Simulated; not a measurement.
# Ca2Al2Se5: complex band structure, part 2 of 2

Aim: relax a made-up compound, Ca2Al2Se5, and see how good a tunnel barrier it would be. It is built by putting Ca for Mg in the Mg2Al2Se5 structure of space group P-3m1, with the volume rescaled by atomic radii. The parent structure comes from the Materials Project.

r2SCAN DFT, plane waves, PAW files (the session's first sound run).

So far, gap on the k-mesh (eV): step 3 (band edges) 1.32; step 4 (complex bands, plane (001), k-mesh 8×8×2) 1.32.

The structure was built from a prototype and need not be the compound's stable phase.

## (5) Band edges at another level, cutoff 870 eV

This step: r2SCAN DFT, plane waves, JTH PAW files.

The edges again with JTH files, at the same atoms. Against that run the cutoff is 870 eV against 500.

Input file input.yaml:

```yaml
crystal:
  lattice:
    - [4.0227768197, 0.0, 0.0]
    - [-2.0113884099, 3.4838269196, 0.0]
    - [0.0, 0.0, 16.9267130394]
  atoms:
    - { symbol: Ca, position: [0.3333333333, 0.6666666667, 0.6043356559] }
    - { symbol: Ca, position: [0.6666666667, 0.3333333333, 0.3956643441] }
    - { symbol: Al, position: [0.3333333333, 0.6666666667, 0.1627026451] }
    - { symbol: Al, position: [0.6666666667, 0.3333333333, 0.8372973549] }
    - { symbol: Se, position: [0.6666666667, 0.3333333333, 0.1042207132] }
    - { symbol: Se, position: [0.3333333333, 0.6666666667, 0.8957792868] }
    - { symbol: Se, position: [0.6666666667, 0.3333333333, 0.7025633683] }
    - { symbol: Se, position: [0.3333333333, 0.6666666667, 0.2974366317] }
    - { symbol: Se, position: [0.0, 0.0, 0.5] }
kpoints:
  mp_grid: { grid: [6, 6, 2] }
  band_path: { path: [VBM, CBM], npoints: 30 }
scf:
  occupations: { method: fixed }
hamiltonian:
  xc: r2scan
  pseudopotentials: { kind: paw, source: jth }
output:
  eigenvalues: true
```

Launch:

```console
$ dft run input.yaml --threads 2 --pin off --max-ram 4096MiB --backend cpu --events-out ev --progress --plain --runs-dir out
```

Elapsed: 61 s, on 2 threads of Intel Xeon Platinum 8488C (Sapphire Rapids), shared host; peak memory 2.4 GiB; 2 min of CPU time.

Numbers from this step:

```
free energy        : -17661.8217 eV
Fermi energy       : 4.716 eV
gap on the k-mesh  : 1.314 eV
gap on path        : 1.314 eV, by band count; negative where bands overlap
direct gap on path : 1.314 eV
```

Levels at VBM (eV): -4.91, -4.84, -2.62, -2.43, -2.31, -2.31, -2.24, -2.24, -1.04, -0.99, -0.99, -0.42, -0.42, 0.00, 0.00, 1.31, 1.67, 3.99, 4.33, 4.33, 4.47, 4.47, 4.68, 4.68.

The searched edges give 1.31 eV, as on the mesh.

## (6) Complex bands at another level, cutoff 870 eV

This step: r2SCAN DFT, plane waves, JTH PAW files; complex bands by layer matching along the plane's normal.

The complex bands at that level, over its own gap, at (0, 0) and (0.5, 0).

Input file input.yaml:

```yaml
crystal:
  lattice:
    - [4.02277682, 0.0, 0.0]
    - [2.01138841, 3.48382692, 0.0]
    - [0.0, 0.0, 16.926713039]
  atoms:
    - { symbol: Ca, position: [0.6666666667, 0.6666666667, 0.6043356559] }
    - { symbol: Ca, position: [0.3333333333, 0.3333333333, 0.3956643441] }
    - { symbol: Al, position: [0.6666666667, 0.6666666667, 0.1627026451] }
    - { symbol: Al, position: [0.3333333333, 0.3333333333, 0.8372973549] }
    - { symbol: Se, position: [0.3333333333, 0.3333333333, 0.1042207132] }
    - { symbol: Se, position: [0.6666666667, 0.6666666667, 0.8957792868] }
    - { symbol: Se, position: [0.3333333333, 0.3333333333, 0.7025633683] }
    - { symbol: Se, position: [0.6666666667, 0.6666666667, 0.2974366317] }
    - { symbol: Se, position: [0.0, 0.0, 0.5] }
kpoints:
  mp_grid: { grid: [8, 8, 2] }
scf:
  occupations: { method: fixed }
hamiltonian:
  xc: r2scan
  pseudopotentials: { kind: paw, source: jth }
output:
  eigenvalues: true
  transmission:
    leads: [[0, 0]]
    kpoints: [[0.0, 0.0], [0.5, 0.0]]
    e_range: [-1.0, 2.31]
    de: 0.07
```

Wall time 93 s (2 threads); peak memory 2.8 GiB; 3.1 min of CPU time.

This step gave:

```
free energy                                               : -17661.8257 eV
gap on the k-mesh                                         : 1.313 eV
level to which the leads are filled                       : 0.6565 eV from the Fermi level
decay constant at the filling level, zone centre          : 0.1818 Å⁻¹
decay constant at the filling level, slowest listed point : 0.1818 Å⁻¹
```

K parallel (0, 0); values up to 1.065 1/Å, a degenerate pair printed once or twice; energies at which all values exceed this have no row. Im kz of the slowest decaying states against energy, zero at the highest filled level on the SCF mesh:

```
energy (eV)  decay 1 (Å⁻¹)  decay 2 (Å⁻¹)  decay 3 (Å⁻¹)  decay 4 (Å⁻¹)
      -1.00         0.0483          0.175           1.05              -
      -0.79          0.111          0.365           1.03              -
      -0.51          0.152          0.315          0.999              -
      -0.30          0.170          0.318          0.978              -
      -0.09          0.182          0.326          0.957              -
      -0.02          0.185          0.252          0.949              -
       0.19          0.191          0.427          0.927           1.04
       0.40          0.191          0.502          0.904           1.01
       0.68          0.182          0.574          0.872          0.953
       0.89          0.165          0.631          0.846          0.895
       1.10          0.133          0.739          0.778          0.820
       1.38          0.646          0.780          0.851           1.06
       1.59         0.0399          0.614          0.745          0.862
       1.80          0.227          0.591          0.680          0.860
       2.08          0.262          0.564          0.759          0.848
       2.29          0.255          0.544          0.693          0.834
```

K parallel (0.5, 0); values up to 1.065 1/Å, a degenerate pair printed once or twice; energies at which all values exceed this have no row. The Im kz of the slowest decaying states by energy, zero at the highest filled level on the SCF mesh:

```csv
energy (eV),decay 1 (Å⁻¹),decay 2 (Å⁻¹),decay 3 (Å⁻¹),decay 4 (Å⁻¹)
-1.00,0.201,0.310,0.359,0.901
-0.86,0.200,0.228,0.368,0.887
-0.72,0.203,0.249,0.374,0.873
-0.58,0.266,0.356,0.380,0.858
-0.44,0.280,0.383,0.425,0.842
-0.37,0.285,0.385,0.449,0.835
-0.23,0.295,0.387,0.487,0.819
-0.09,0.303,0.387,0.515,0.803
-0.02,0.306,0.387,0.527,0.795
0.05,0.309,0.387,0.537,0.786
0.19,0.314,0.385,0.555,0.769
0.33,0.317,0.383,0.569,0.752
0.47,0.319,0.378,0.581,0.734
0.61,0.320,0.373,0.590,0.716
0.68,0.320,0.370,0.594,0.706
0.82,0.320,0.362,0.600,0.687
0.96,0.318,0.353,0.605,0.667
1.10,0.314,0.342,0.609,0.647
1.24,0.310,0.327,0.611,0.626
1.38,0.303,0.310,0.604,0.612
1.52,0.287,0.295,0.582,0.612
1.66,0.258,0.284,0.560,0.611
1.73,0.238,0.276,0.548,0.610
1.87,0.184,0.255,0.525,0.608
2.01,0.212,0.501,0.605,-
2.15,0.141,0.148,0.478,0.601
2.29,0.147,0.248,0.454,0.596
```

At +0.68 eV, the grid energy nearest the filling level (the middle of the gap on the SCF mesh), the slowest state at the listed wavevectors decays with κ = 0.182 Å⁻¹, its amplitude falling by e over 5.5 Å; the first such run, plane (001), gave 0.183 Å⁻¹.

## (7) What came out

```yaml
band_gap: 1.32 eV
least_decay_constant_at_mid_gap_normal_to_001: 0.183 Å⁻¹
least_decay_constant_jth_files: 0.182 Å⁻¹
```

What this shows: With r2SCAN, the slowest decay at the wavevectors tried is κ = 0.183 Å⁻¹, normal to (001). Through such a film the transmission near mid-gap falls as exp(−2κd), a factor of ten every 6.3 Å. A free electron under a barrier of half the gap would need a mass of 0.19 mₑ to decay at this rate. With JTH files the gap goes from 1.32 to 1.31 eV and the decay constant, over the first 2 listed wavevectors, from 0.183 to 0.182 Å⁻¹. The compound is made up by substitution; its stability against other phases and against distortions of the cell's symmetry was not tested. r2SCAN still narrows gaps, if less than LDA and GGA do, so real decay constants are likely larger.

[Logs are printed without paths, hosts, clocks, repeated set-up lines and the standing remarks that a program may print on its own settings, such as how far it seeks lower states.]

[Hosts, paths, dates, database ids (printed as entryN), source tags and the programs' standing remarks are cut or masked in the printed files.]

[New means built here by substitution; the compound itself may be known and measured.]
